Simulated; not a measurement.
**Quasiparticle gap of MoSTe/MoSTe (bilayer of trigonal-prismatic sheets)**

How far does one-shot GW move the HSE06 gap of MoSTe/MoSTe (bilayer of trigonal-prismatic sheets)?

Method: HSE06, then G0W0 on it, plane waves, PAW, in the unnamed code.

## (1) Starting point

The cell holds 6 atoms: 2 Mo, 2 S and 2 Te. Its edges and angles: a = 3.326 Å, b = 3.326 Å, c = 43.700 Å, α = 90.0°, β = 90.0°, γ = 120.0°. Regions: layer 1 (MoSTe), 3 atoms (1 Mo, 1 S and 1 Te); layer 2 (MoSTe), 3 atoms (1 Mo, 1 S and 1 Te). Vacuum lies along c.

The structure was relaxed with PBE-D3(BJ). The runs that relaxed it are not among those shown. Spin-orbit coupling is left out unless a step names it. The Coulomb interaction is cut off across the vacuum.

The logs state that the PAW files were generated under PBE.

## (2) HSE06 levels on the mesh and at listed points

HSE06 mixes in a quarter of exact exchange at short range.

This step: DFT, HSE06, plane waves, PAW; PAW set soft_1.

File input.yaml:

```yaml
crystal:
  lattice:
    - [3.3255730885, 0.0, 0.0]
    - [-1.6627865443, 2.8800307768, 0.0]
    - [0.0, 0.0, 43.7]
  atoms:
    - { symbol: Mo, position: [0.3333333333, 0.6666666667, 0.4264912392] }
    - { symbol: S, position: [0.6666666667, 0.3333333333, 0.460264441] }
    - { symbol: Te, position: [0.6666666667, 0.3333333333, 0.3827576964] }
    - { symbol: Mo, position: [0.3333333333, 0.6666666667, 0.5735087608] }
    - { symbol: S, position: [0.6666666667, 0.3333333333, 0.539735559] }
    - { symbol: Te, position: [0.6666666667, 0.3333333333, 0.6172423036] }
  periodic: [true, true, false]
kpoints:
  mp_grid: { grid: [6, 6, 1] }
  band_path:
    path:
      - [0.0, 0.0, 0.0]
      - [0.5, 0.0, 0.0]
      - [0.3333333333, 0.3333333333, 0.0]
      - [0.2, 0.2, 0.0]
      - [0.1666666667, 0.1666666667, 0.0]
    npoints: 1
hamiltonian:
  xc: hse06
  pseudopotentials: { kind: paw, paw: { folder: soft_1 } }
scf:
  occupations: { method: fixed }
  n_extra_bands: 6
output:
  eigenvalues: true
```

Launch:

```
$ dft run input.yaml --threads 8 --pin off --max-ram 17510MiB --backend cpu --events-out ev --progress --plain --runs-dir out
```

Numbers of over 12 decimals in the logs are rounded to 6 here.

The program printed:

```text
scf.n_extra_bands = 6 over 36 filled bands (N_el = 72.0): the run solves 42 bands
Engine: dft, aarch64-unknown-linux-gnu
Pseudopotentials: kind: paw
Pseudopotential: Mo, paw, valence charge 14, recommended cutoff 420 eV (normal), soft_1/Mo.paw
Pseudopotential: S, paw, valence charge 6, recommended cutoff 420 eV (normal), soft_1/S.paw
Pseudopotential: Te, paw, valence charge 16, recommended cutoff 420 eV (normal), soft_1/Te.paw
Functional definition: HSE06
  parameter a = 0.25
  parameter omega = 0.11/bohr
  exchange = pbe_x - a*pbe_x_sr(omega) + a*exact_x_sr(omega)
  correlation = pbe_c
davidson cushion auto → on  (no smearing: the cushion is to keep the highest requested band from converging to the state above it; pin scf.eigensolver.cushion to override)
Crystal: 6 atoms, lattice volume = 418.548 Å³
Basis set: ecut = 420 eV, 8295 PW (Γ)
Bands: 42, of which v1, the nominal top of the filled ones, is band 36 counted from 1 (35 counted from 0)
Symmetry: 12 space group operations
Space group: P-6m2 (ITA 187), of the structure as read, at distance tolerance 7.5e-5 Å
k-points: 7 of 36 (time reversal used)
Non-local potential: Mo, projectors of the file, l = 0: 3, l = 1: 2, l = 2: 2, l = 3: 1
Non-local potential: S, projectors of the file, l = 0: 2, l = 1: 2, l = 2: 1
Non-local potential: Te, projectors of the file, l = 0: 2, l = 1: 2, l = 2: 2, l = 3: 1
PAW form: soft (Blöchl's): semilocal exchange-correlation on the pseudo side does not see the compensation charge
PAW frozen core: Mo, regenerated for the run's functional, and the local potential with it (the file was generated under x = pbe(κ = 0.804, μ = 0.219515), c = pbe(β = 0.066725))
PAW frozen core: S, regenerated for the run's functional, and the local potential with it (the file was generated under x = pbe(κ = 0.804, μ = 0.219515), c = pbe(β = 0.066725))
PAW frozen core: Te, regenerated for the run's functional, and the local potential with it (the file was generated under x = pbe(κ = 0.804, μ = 0.219515), c = pbe(β = 0.066725))
PAW one-centre angular grid: Mo, 590 points (default); XC on 64 Gauss nodes
PAW one-centre angular grid: S, 110 points (default); XC on 64 Gauss nodes
PAW one-centre angular grid: Te, 590 points (default); XC on 64 Gauss nodes
Initial density: superposition of atomic densities (neutral atoms: chi_scale 0, normalization atom)
Initial wavefunctions: pseudopotential atomic-orbital guess
Functional: x = pbe(κ = 0.804, μ = 0.219515), c = pbe(β = 0.066725), warm-up for x = pbe(κ = 0.804, μ = 0.219515) + 0.25 (exact − pbe) at short range (hse, ω = 0.207870 Å⁻¹), c = pbe(β = 0.066725); HSE06 as pw.x's `hse` composes it (authors' and Libxc's form: `xc: wpbeh`)
iter 1 solved again at ethr=1.46e-2 eV; its pass at ethr=1.00e-1 eV (dr2=1.05e1 eV) is discarded
SCF iter   1: F=—  HF=-25681.554658 eV  |F-HF|=—  |Δ(HF+E_count)|=         —  Δρ=3.69e-2  dr2=1.06e1  ethr=1.46e-2  ⟨swp⟩=2.3  Hψ=1519  notcnv=0
preconditioner: auto → none  [insulator: Δε(μ)=1.058 eV  Ē_g=7.693 eV  n_scr=28 (ndim 8)  ℏωp=10.9 eV  f_vac=0.667]
SCF iter   2: F=—  HF=-25688.416790 eV  |F-HF|=—  |Δ(HF+E_count)|=    6.86e0  Δρ=6.78e-2  dr2=1.74e2  ethr=1.46e-2  ⟨swp⟩=5.4  Hψ=885  notcnv=0  defer=4  recentre
SCF iter   3: F=—  HF=-25680.892310 eV  |F-HF|=—  |Δ(HF+E_count)|=    7.52e0  Δρ=2.42e-2  dr2=1.26e1  ethr=1.46e-2  ⟨swp⟩=4.4  Hψ=847  notcnv=0
SCF iter   4: F=—  HF=-25679.596235 eV  |F-HF|=—  |Δ(HF+E_count)|=    1.30e0  Δρ=1.64e-2  dr2=1.92e0  ethr=1.46e-2  ⟨swp⟩=2.3  Hψ=654  notcnv=0
iter 5 solved again at ethr=2.06e-4 eV; its pass at ethr=2.66e-3 eV (dr2=1.49e-1 eV) is discarded
SCF iter   5: F=—  HF=-25679.354895 eV  |F-HF|=—  |Δ(HF+E_count)|=   2.41e-1  Δρ=6.61e-3  dr2=1.52e-1  ethr=2.06e-4  ⟨swp⟩=3.3  Hψ=1454  notcnv=0
SCF iter   6: F=—  HF=-25679.346950 eV  |F-HF|=—  |Δ(HF+E_count)|=   7.94e-3  Δρ=3.11e-3  dr2=7.46e-2  ethr=2.06e-4  ⟨swp⟩=3.1  Hψ=771  notcnv=0
SCF iter   7: F=—  HF=-25679.343486 eV  |F-HF|=—  |Δ(HF+E_count)|=   3.46e-3  Δρ=1.76e-3  dr2=9.69e-2  ethr=1.04e-4  ⟨swp⟩=3.0  Hψ=691  notcnv=0
SCF iter   8: F=—  HF=-25679.332932 eV  |F-HF|=—  |Δ(HF+E_count)|=   1.06e-2  Δρ=4.45e-4  dr2=5.04e-3  ethr=1.04e-4  ⟨swp⟩=3.0  Hψ=675  notcnv=0
[...]
SCF 1 stopped early in 10 iterations: F = -25679.332594 eV  dr2 = 3.25e-6
  greatest PAW one-centre occupation: 0.999 electrons in one spin orbital (limit 2), on the Mo atom at site 3 (counted from 0), in its partial waves of l = 0
Initial density: handed on by an earlier stage of this run
Initial wavefunctions: those handed on with the density
Functional: x = pbe(κ = 0.804, μ = 0.219515) + 0.25 (exact − pbe) at short range (hse, ω = 0.207870 Å⁻¹), c = pbe(β = 0.066725); HSE06 as pw.x's `hse` composes it (authors' and Libxc's form: `xc: wpbeh`)
Exchange kernel: α = 0.2500, screened, ω = 0.2079 Å⁻¹, Wigner–Seitz truncation, v(0) = 1045.3754 eV·Å³, q-mesh 6×6×1, nearest image of the exchange supercell L = 19.95 Å, pair-density grid 18×18×192, without the augmentation charges, whose exchange is taken in its separable form by FFT convolution over the k-point mesh (sized by the pseudopotential files, 20×20×300 at the most), smooth part of the exact exchange by density-matrix convolution
Frozen-core exchange: fock
[...]
preconditioner: auto → none  [insulator: Δε(μ)=1.031 eV  Ē_g=8.328 eV  n_scr=28 (ndim 8)  ℏωp=10.9 eV  f_vac=0.673]
[...]
SCF iter   3: F=—  HF=-25693.121469 eV  |F-HF|=—  |Δ(HF+E_count)|=   1.31e-2  Δρ=7.25e-4  dr2=3.84e-3  ethr=4.51e-8  ⟨swp⟩=7.1  Hψ=1498  notcnv=0  defer=2
SCF iter   4: F=—  HF=-25693.120961 eV  |F-HF|=—  |Δ(HF+E_count)|=   5.09e-4  Δρ=3.14e-4  dr2=1.06e-3  ethr=4.51e-8  ⟨swp⟩=5.1  Hψ=1135  notcnv=0
SCF iter   5: F=—  HF=-25693.120844 eV  |F-HF|=—  |Δ(HF+E_count)|=   1.16e-4  Δρ=7.81e-5  dr2=3.03e-4  ethr=4.51e-8  ⟨swp⟩=4.3  Hψ=1025  notcnv=0
SCF iter   6: F=—  HF=-25693.122665 eV  |F-HF|=—  |Δ(HF+E_count)|=   1.82e-3  Δρ=3.09e-4  dr2=1.33e-3  ethr=2.11e-8  ⟨swp⟩=5.4  Hψ=1179  notcnv=0  defer=2
SCF iter   7: F=—  HF=-25693.122454 eV  |F-HF|=—  |Δ(HF+E_count)|=   2.12e-4  Δρ=3.77e-5  dr2=2.41e-5  ethr=2.11e-8  ⟨swp⟩=5.1  Hψ=1061  notcnv=0
SCF iter   8: F=—  HF=-25693.122544 eV  |F-HF|=—  |Δ(HF+E_count)|=   9.08e-5  Δρ=6.94e-5  dr2=4.12e-5  ethr=1.19e-8  ⟨swp⟩=4.9  Hψ=938  notcnv=0  defer=2
SCF iter   9: F=-25693.122537 eV  HF=-25693.122537 eV  |F-HF|=4.45e-7  |Δ(HF+E_count)|=   7.05e-6  Δρ=1.23e-5  dr2=1.76e-6  ethr=1.19e-8  ⟨swp⟩=3.9  Hψ=803  notcnv=0
SCF 2 stopped early in 9 iterations: F = -25693.122537 eV  dr2 = 1.76e-6
  greatest PAW one-centre occupation: 0.999 electrons in one spin orbital (limit 2), on the Mo atom at site 0 (counted from 0), in its partial waves of l = 0
hybrid outer 1: dexx = +2.165e-2 eV, tail = 6.45e-5 eV
Exchange kernel: α = 0.2500, screened, ω = 0.2079 Å⁻¹, Wigner–Seitz truncation, v(0) = 1045.3754 eV·Å³, q-mesh 6×6×1, nearest image of the exchange supercell L = 19.95 Å, pair-density grid 18×18×192, without the augmentation charges, whose exchange is taken in its separable form by FFT convolution over the k-point mesh (sized by the pseudopotential files, 20×20×300 at the most), smooth part of the exact exchange by density-matrix convolution
Frozen-core exchange: fock
SCF iter   1: F=—  HF=-25693.122249 eV  |F-HF|=—  |Δ(HF+E_count)|=         —  Δρ=1.94e-5  dr2=1.44e-6  ethr=4.48e-7  ⟨swp⟩=3.6  Hψ=696  notcnv=0
preconditioner: auto → none  [insulator: Δε(μ)=1.029 eV  Ē_g=8.229 eV  n_scr=28 (ndim 8)  ℏωp=10.9 eV  f_vac=0.673]
SCF iter   2: F=—  HF=-25693.122251 eV  |F-HF|=—  |Δ(HF+E_count)|=   1.74e-6  Δρ=1.20e-5  dr2=5.17e-7  ethr=1.71e-9  ⟨swp⟩=5.4  Hψ=1094  notcnv=0
SCF iter   3: F=-25693.122251 eV  HF=-25693.122251 eV  |F-HF|=2.12e-9  |Δ(HF+E_count)|=   5.11e-8  Δρ=5.37e-6  dr2=6.93e-8  ethr=6.04e-10  ⟨swp⟩=3.1  Hψ=702  notcnv=0
SCF 3 converged in 3 iterations: F = -25693.122251 eV  dr2 = 6.93e-8
hybrid outer 2: dexx = +1.421e-6 eV, tail = 1.81e-7 eV, Δε = 1.43e-3 eV (about 9.72e-5 eV left of the loop's levels)
NSCF: frozen V_eff on 5 k-points
hybrid SCF converged: 2 outer / 12 inner (+10 warm-up), last move |dexx| = 1.42e-6 eV, tail = 1.81e-7 eV
Stability not checked: this state was not tested for a lower state beside it, because the functional holds exact exchange (a hybrid, or Hartree-Fock), whose exchange loop this test does not read (fock_operator; see scf.lower_state_search)
Free energy (F): -25693.122251 eV
Frozen-core exchange: fock
Harris-Foulkes:  -25693.122251 eV  (|F-HF|=2.12e-9)
Internal energy: -25693.122251 eV  (E = F + TS)
E sigma→0 (E₀):  -25693.122251 eV
Fermi energy:    -4.168453 eV
--- Per-component energies (eV) ---
  E_band       = -2036.938852
  E_kinetic    = 1398.556713
  E_local      = -314633.013176  (includes V_loc(G=0)·N_el)
  E_nonlocal   = 491.575084
  E_hartree    = 156390.896120
  E_xc         = -623.394015
  E_vxc        = -646.868924  (∫ρ·V_xc dr)
  E_exx        = -196.725490  (= α·E_x^exact, valence–valence)
  E_paw        = -16952.255843  (= ΣΔE_a)
  E_vpaw       = -1035.569650  (= ΣTr[D̂ρ^β])
  E_aug_tail   = 0.000274  (compensation charges beyond the density's cutoff)
  E_ewald      = 148432.664673
  E_core_change = -1.426592  (= ΣΔE_core)
  E_smearing   = -0.000000  (= −TS)
  E_closure    = 0.000000  (closes the sum)
  Σ components = -25693.122251   (vs F -25693.122251, Δ=-1.09e-11)
--- Band table (eV; the first three rows and the last of 7) ---
  k-point 0: bands = [... 32 lower, -5.7931, -5.7931, -5.1886, -4.1685, -1.5104, -1.5104, -1.4089, -1.4089, ... 2 higher]
  k-point 1: bands = [... 32 lower, -6.0455, -6.0440, -5.3334, -4.6986, -2.2936, -2.1915, -1.7570, -1.5770, ... 2 higher]
  k-point 2: bands = [... 32 lower, -6.0022, -5.7328, -5.7217, -5.6164, -2.8867, -2.7800, -2.3207, -2.2836, ... 2 higher]
  k-point 6: bands = [... 32 lower, -7.3792, -6.9591, -5.0805, -5.0683, -3.0989, -3.0980, -2.1116, -1.9131, ... 2 higher]
  the weakly bound empty levels are not read free of the cell's end (exact_exchange)
```

The job ended after 88 s (8 threads of Arm Neoverse V1, shared host; peak memory 7.3 GiB).

Reading the cycles: dr2 is the Hartree energy of the density residual (eV), the measure of convergence; HF is the Harris–Foulkes estimate of the energy, which meets the free energy F at convergence.

Numbers from this step:

```yaml
gap: 0.9768 eV
valence_top_at: Γ
conduction_bottom_at: k = (0.200, 0.200, 0.000)
least_direct_gap: 1.969 eV
cell_height: 43.7 Å
thickness_between_outer_atoms: 10.25 Å
ionisation_potential_top_face: 4.168 eV
electron_affinity_top_face: 3.191 eV
exact_exchange_fraction: 0.25
```

Over mesh and listed points the gap is 0.977 eV, from k = Γ to k = (0.200, 0.200, 0.000). The least direct gap found is 1.969 eV, at k = (0.333, 0.333, 0.000). On the 6×6×1 mesh alone the same run gives 1.029 eV, so that mesh misses an edge of HSE06: 1.029 − 0.977 = +0.052 eV. The program's warnings for this run: metallic iterate.

[end of part 1 of 2]

[Paths, hosts, dates, memory and timing lines, banners, echoed tables and standing remarks are left out of the program output.]

[Logs are printed without paths, hosts, clocks, repeated set-up lines and the standing remarks that a program may print on its own settings, such as how far it seeks lower states.]

[Runs of the session that timed out or met a known fault of the program may be left out.]

[Cells called generated may have been cut or substituted from an entry of the Crystallography Open Database or the Materials Project.]

[Hosts, paths, dates, database ids (printed as entryN), source tags and the programs' standing remarks are cut or masked in the printed files.]
